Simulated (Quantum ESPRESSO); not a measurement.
# Magnetic state of CaIrO3 from several starts

Does CaIrO3 prefer parallel or opposed moments?

Method: PBEsol; plane waves with GBRV 1.5 PBEsol potentials, no spin-orbit coupling, in Quantum ESPRESSO 7.5.

### Step 1. The starting structure

The structure is orthorhombic, space group Cmcm (No. 63). The conventional cell has a = 3.147 Å, b = 9.869 Å, c = 7.302 Å, α = 90.00°, β = 90.00°, γ = 90.00°. Nearest to Ca lie 8 O at 2.33 to 2.51 Å. Nearest to Ir lie 6 O at 1.97 to 2.05 Å. Nearest to O lie 2 Ir at 1.97 Å and 2 Ca at 2.33 Å. O has 2 Ir at 2.05 Å and 3 Ca at 2.46 to 2.51 Å nearest. Farther neighbours and most contacts between anions are not listed.

The cell comes from the Crystallography Open Database.

### Step 2. Run 1, typed as ferro ++

The signs are those of the starting moments on the seeded atoms, the atoms that are given a moment.

pw.in

```
&CONTROL
  calculation = 'scf'
  prefix = 'pwscf'
  outdir = './tmp'
  pseudo_dir = './pseudo'
  disk_io = 'nowf'
/
&SYSTEM
  ibrav = 0
  celldm(1) = 8
  nat = 10
  ntyp = 3
  ecutwfc = 40
  ecutrho = 280
  nbnd = 58
  occupations = 'smearing'
  smearing = 'fd'
  degauss = 0.00367493
  nspin = 2
  starting_magnetization(1) = 0
  starting_magnetization(2) = 0.0667
  starting_magnetization(3) = 0
/
&ELECTRONS
  conv_thr = 2d-08
  electron_maxstep = 150
  mixing_beta = 0.3
/
ATOMIC_SPECIES
Ca     40.0780 ca_pbesol_v1.uspp.F.UPF
Ir    192.2170 ir_pbesol_v1.2.uspp.F.UPF
O      15.9990 o_pbesol_v1.2.uspp.F.UPF
CELL_PARAMETERS alat
   0.3716382639842   -1.1656066952457    0.0000000000000
   0.3716382639842    1.1656066952457    0.0000000000000
   0.0000000000000    0.0000000000000    1.7248238986756
ATOMIC_POSITIONS crystal
Ca      0.2498000000    0.7502000000    0.2500000000
Ca      0.7502000000    0.2498000000    0.7500000000
Ir      0.0000000000    0.0000000000    0.0000000000
Ir      0.0000000000    0.0000000000    0.5000000000
O       0.9244000000    0.0756000000    0.2500000000
O       0.0756000000    0.9244000000    0.7500000000
O       0.6276000000    0.3724000000    0.4495000000
O       0.3724000000    0.6276000000    0.9495000000
O       0.3724000000    0.6276000000    0.5505000000
O       0.6276000000    0.3724000000    0.0505000000
K_POINTS automatic
6 6 6 0 0 0
```

Command:

```
$ OMP_NUM_THREADS=1 mpirun -n 4 pw.x -nk 4 -in pw.in > pw.out
```

Output:

```text
Program PWSCF v.7.5 starts

     Message from routine setup:
     using ibrav=0 with symmetry is DISCOURAGED, use correct ibrav instead

     K-points division:     npool     =       4
     Subspace diagonalization in iterative solution of the eigenvalue problem:

     G-vector sticks info
     --------------------
     sticks:   dense  smooth     PW     G-vecs:    dense   smooth      PW
     Sum        1231     695    243                60459    26085    5227

     Using Slab Decomposition

     bravais-lattice index     =            0
     lattice parameter (alat)  =       8.0000  a.u.
     unit-cell volume          =     765.0982 (a.u.)^3
     number of atoms/cell      =           10
     number of atomic types    =            3
     number of electrons       =        86.00
     number of Kohn-Sham states=           58
     kinetic-energy cutoff     =      40.0000  Ry
     charge density cutoff     =     280.0000  Ry
     scf convergence threshold =      2.0E-08
     mixing beta               =       0.3000
     number of iterations used =            8  plain     mixing
     Exchange-correlation= SLA  PW   PSX  PSC
                           (   1   4  10   8   0   0   0)

     celldm(1)=   8.000000  celldm(2)=   0.000000  celldm(3)=   0.000000
     celldm(4)=   0.000000  celldm(5)=   0.000000  celldm(6)=   0.000000

     crystal axes: (cart. coord. in units of alat)
               a(1) = (   0.371638  -1.165607   0.000000 )
               a(2) = (   0.371638   1.165607   0.000000 )
               a(3) = (   0.000000   0.000000   1.724824 )

     reciprocal axes: (cart. coord. in units 2 pi/alat)
               b(1) = (  1.345394 -0.428961  0.000000 )
               b(2) = (  1.345394  0.428961 -0.000000 )
               b(3) = ( -0.000000  0.000000  0.579769 )

     PseudoPot. # 1 for Ca read from file:
     ca_pbesol_v1.uspp.F.UPF
     Pseudo is Ultrasoft + core correction, Zval = 10.0
     Generated by new atomic code, or converted to UPF format
     Using radial grid of  845 points,  6 beta functions with:
                l(1) =   0
                l(2) =   0
                l(3) =   1
                l(4) =   1
                l(5) =   2
                l(6) =   2
     Q(r) pseudized with  8 coefficients,  rinner =    1.500   1.500   1.500
                                                       1.500   1.500

     PseudoPot. # 2 for Ir read from file:
     ir_pbesol_v1.2.uspp.F.UPF
     Pseudo is Ultrasoft + core correction, Zval = 15.0
     Generated by new atomic code, or converted to UPF format
     Using radial grid of  983 points,  7 beta functions with:
                l(1) =   0
                l(2) =   0
                l(3) =   1
                l(4) =   1
                l(5) =   1
                l(6) =   2
                l(7) =   2
     Q(r) pseudized with  8 coefficients,  rinner =    1.400   1.400   1.400
                                                       1.400   1.400

     PseudoPot. # 3 for O  read from file:
     o_pbesol_v1.2.uspp.F.UPF
     Pseudo is Ultrasoft + core correction, Zval =  6.0
     Generated by new atomic code, or converted to UPF format
     Using radial grid of  737 points,  5 beta functions with:
                l(1) =   0
                l(2) =   0
                l(3) =   1
                l(4) =   1
                l(5) =   2
     Q(r) pseudized with  8 coefficients,  rinner =    0.900   0.900   0.900
                                                       0.900   0.900

     atomic species   valence    mass     pseudopotential
     Ca               10.00    40.07800     Ca( 1.00)
     Ir               15.00   192.21700     Ir( 1.00)
     O                 6.00    15.99900     O ( 1.00)

     Starting magnetic structure
     atomic species   magnetization
     Ca              0.000
     Ir              0.067
     O               0.000

      8 Sym. Ops., with inversion, found ( 4 have fractional translation)

   Cartesian axes

     site n.     atom                  positions (alat units)
         1        Ca     tau(   1) = (   0.3716383   0.5832696   0.4312060  )
         2        Ca     tau(   2) = (   0.3716383  -0.5832696   1.2936179  )
         3        Ir     tau(   3) = (   0.0000000   0.0000000   0.0000000  )
         4        Ir     tau(   4) = (   0.0000000   0.0000000   0.8624119  )
         5        O      tau(   5) = (   0.3716383  -0.9893670   0.4312060  )
         6        O      tau(   6) = (   0.3716383   0.9893670   1.2936179  )
         7        O      tau(   7) = (   0.3716383  -0.2974628   0.7753083  )
         8        O      tau(   8) = (   0.3716383   0.2974628   1.6377203  )
         9        O      tau(   9) = (   0.3716383   0.2974628   0.9495156  )
        10        O      tau(  10) = (   0.3716383  -0.2974628   0.0871036  )

     number of k points=    52  Fermi-Dirac smearing, width (Ry)=  0.0037
                       cart. coord. in units 2pi/alat
        k(    1) = (   0.0000000   0.0000000   0.0000000), wk =   0.0046296
        k(    2) = (   0.0000000   0.0000000   0.0966282), wk =   0.0092593
        k(    3) = (   0.0000000   0.0000000   0.1932564), wk =   0.0092593
        k(    4) = (   0.0000000   0.0000000  -0.2898847), wk =   0.0046296
        k(    5) = (   0.2242324   0.0714935   0.0000000), wk =   0.0185185
        [... 47 further k-points ...]

     Dense  grid:    60459 G-vectors     FFT dimensions: (  54,  54,  80)

     Smooth grid:    26085 G-vectors     FFT dimensions: (  40,  40,  60)

     Check: negative core charge=   -0.000002
     Generating pointlists ...
     new r_m :   0.2274 (alat units)  1.8189 (a.u.) for type    1
     new r_m :   0.1922 (alat units)  1.5372 (a.u.) for type    2
     new r_m :   0.1922 (alat units)  1.5372 (a.u.) for type    3

     Initial potential from superposition of free atoms

     starting charge      84.9896, renormalised to      86.0000

     negative rho (up, down):  3.897E-01 3.407E-01
     Starting wfcs are   68 randomized atomic wfcs

     Self-consistent Calculation

     iteration #  1     ecut=    40.00 Ry     beta= 0.30
     Davidson diagonalization with overlap
     ethr =  1.00E-02,  avg # of iterations =  2.0

     negative rho (up, down):  3.544E-01 3.086E-01

     total energy              =    -705.31181925 Ry
     estimated scf accuracy    <       6.44923995 Ry

     total magnetization       =     1.39 Bohr mag/cell
     absolute magnetization    =     1.55 Bohr mag/cell

     iteration #  2     ecut=    40.00 Ry     beta= 0.30
     Davidson diagonalization with overlap
     ethr =  7.50E-03,  avg # of iterations =  2.0

     negative rho (up, down):  3.514E-01 3.097E-01

     total energy              =    -706.72426161 Ry
     estimated scf accuracy    <       0.49787478 Ry

     total magnetization       =     1.15 Bohr mag/cell
     absolute magnetization    =     1.28 Bohr mag/cell

     iteration #  3     ecut=    40.00 Ry     beta= 0.30
     Davidson diagonalization with overlap
     ethr =  5.79E-04,  avg # of iterations =  1.8

     negative rho (up, down):  3.424E-01 3.059E-01

     total energy              =    -706.78724179 Ry
     estimated scf accuracy    <       0.06965895 Ry

     total magnetization       =     1.00 Bohr mag/cell
     absolute magnetization    =     1.12 Bohr mag/cell

     [... further iterations left out ...]

     iteration # 18     ecut=    40.00 Ry     beta= 0.30
     Davidson diagonalization with overlap
     ethr =  2.64E-09,  avg # of iterations =  2.0

     negative rho (up, down):  3.180E-01 3.154E-01

     total energy              =    -706.79175053 Ry
     estimated scf accuracy    <       0.00000104 Ry

     total magnetization       =     0.15 Bohr mag/cell
     absolute magnetization    =     0.16 Bohr mag/cell

     iteration # 19     ecut=    40.00 Ry     beta= 0.30
     Davidson diagonalization with overlap
     ethr =  1.21E-09,  avg # of iterations =  3.2

     negative rho (up, down):  3.170E-01 3.164E-01

     total energy              =    -706.79171861 Ry
     estimated scf accuracy    <       0.00000041 Ry

     total magnetization       =     0.11 Bohr mag/cell
     absolute magnetization    =     0.12 Bohr mag/cell

     iteration # 20     ecut=    40.00 Ry     beta= 0.30
     Davidson diagonalization with overlap
     ethr =  4.71E-10,  avg # of iterations =  5.0

     negative rho (up, down):  3.170E-01 3.164E-01

     total energy              =    -706.79176333 Ry
     estimated scf accuracy    <       0.00000003 Ry

     total magnetization       =     0.03 Bohr mag/cell
     absolute magnetization    =     0.03 Bohr mag/cell

     iteration # 21     ecut=    40.00 Ry     beta= 0.30
     Davidson diagonalization with overlap
     ethr =  3.34E-11,  avg # of iterations =  2.1

     negative rho (up, down):  3.170E-01 3.164E-01

     Magnetic moment per site  (integrated on atomic sphere of radius R)
     atom   1 (R=0.227)  charge=  7.6011  magn=  0.0000
     atom   2 (R=0.227)  charge=  7.6011  magn=  0.0000
     atom   3 (R=0.192)  charge=  9.6168  magn=  0.0058
     atom   4 (R=0.192)  charge=  9.6168  magn=  0.0058
     atom   5 (R=0.192)  charge=  5.4440  magn=  0.0010
     atom   6 (R=0.192)  charge=  5.4440  magn=  0.0010
     atom   7 (R=0.192)  charge=  5.3910  magn=  0.0017
     atom   8 (R=0.192)  charge=  5.3910  magn=  0.0017
     atom   9 (R=0.192)  charge=  5.3910  magn=  0.0017
     atom  10 (R=0.192)  charge=  5.3910  magn=  0.0017

     End of self-consistent calculation

     Number of k-points >= 100: set verbosity='high' to print the bands.

     the Fermi energy is    12.4992 ev

!    total energy              =    -706.79176336 Ry
     estimated scf accuracy    <       0.00000001 Ry
     smearing contrib. (-TS)   =      -0.00409086 Ry
     internal energy E=F+TS    =    -706.78767250 Ry

     The total energy is F=E-TS. E is the sum of the following terms:
     one-electron contribution =    -148.58191030 Ry
     hartree contribution      =     128.80345409 Ry
     xc contribution           =    -167.15825168 Ry
     ewald contribution        =    -519.85096461 Ry

     total magnetization       =     0.03 Bohr mag/cell
     absolute magnetization    =     0.03 Bohr mag/cell

     convergence has been achieved in  21 iterations

=------------------------------------------------------------------------------=
   JOB DONE.
=------------------------------------------------------------------------------=
```

Elapsed: 3.1 min, on 4 MPI ranks of Intel Xeon Platinum 8488C (Sapphire Rapids), shared host; peak memory 1.1 GiB; 12 min of CPU time.

Spin moment in the atom's sphere by atom:

```tsv
atom	spin moment in the atom's sphere (μB)
Ca1	0.0000
Ca2	0.0000
Ir3	0.0058
Ir4	0.0058
O5	0.0010
O6	0.0010
O7	0.0017
O8	0.0017
O9	0.0017
O10	0.0017
```

Read from the output:

```yaml
smearing_term_ts: 0.05566 eV
magnetization: 0.027 μB
absolute_magnetization: 0.029 μB
final_state: non-magnetic
```

[end of part 1 of 2]

[Logs and program files are shortened in this print: banners, set-up blocks, solver, clock and traceback lines can be left out without a mark of their own.]

[Logs are printed without paths, hosts, clocks, repeated set-up lines and the standing remarks that a program may print on its own settings, such as how far it seeks lower states.]

[Hosts, paths, dates, database ids (printed as entryN), source tags and the programs' standing remarks are cut or masked in the printed files.]

[Where a cell is said to come from a database of computed structures, the database is the Materials Project.]
